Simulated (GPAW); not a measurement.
Entries from a set of simulations; values are calculated unless marked as measured.

## Settings that the conductance of a Ge chain with one bond drawn out by 0.6 Å needs

The cell holds 10 atoms: 10 Ge. Cell: a = 9.000 Å, b = 9.000 Å, c = 24.100 Å, α = 90.0°, β = 90.0°, γ = 90.0°. Regions: left lead, 5 atoms (5 Ge); right lead, 5 atoms (5 Ge). Vacuum lies along a and b. The structure is stacked along c, and the current runs across the ab planes.

```
method                                                   : GPAW LCAO, PAW setups; Landauer transmission from Green's functions with principal layers (ASE), zero bias (and 1 further level or step)
program                                                  : GPAW 26.7.0
settings of one run                                      : DZP basis, LDA, grid spacing 0.2 Å, smearing width 0.1 eV, energies (-3, 3, 0.075) eV, broadening 0.0001 eV, 1×1×3 SCF mesh, 16 k-points along the leads, period 7.05 Å, temperature 200 K, bias (0.1, 0.2, 0.5, 1, 1.5, 2) V, stretch 0.6 Å
cost                                                     : 17 runs, 7.2 min in all on 1 thread of Intel Xeon 6975P-C (Granite Rapids), shared host (the runs of this entry)
notes                                                    : The geometry was built from estimated bond lengths and not relaxed, so the numbers describe this model structure. The currents use the zero-bias T(E) throughout, which holds only while the bias is small against the distance to the nearest feature.
conductance at the base settings                         : 2.24 G₀
range over the grid spacing (0.14 to 0.3 Å)              : 2.24 to 2.24 G₀
range over the broadening (1.0e-6 to 0.05 eV)            : 1.40 to 2.24 G₀
range over the k-points along the lead (2 to 30)         : 2.19 to 2.28 G₀
range over the k-points along the junction cell (1 to 6) : 2.23 to 2.26 G₀
```

At the base settings the conductance, averaged at 200 K, is 2.24 G₀. In the grid spacing, no value tried moves the conductance by 3 %.

[Logs are printed without paths, hosts, clocks, repeated set-up lines and the standing remarks that a program may print on its own settings, such as how far it seeks lower states.]

[Hosts, paths, dates, database ids (printed as entryN), source tags and the programs' standing remarks are cut or masked in the printed files.]
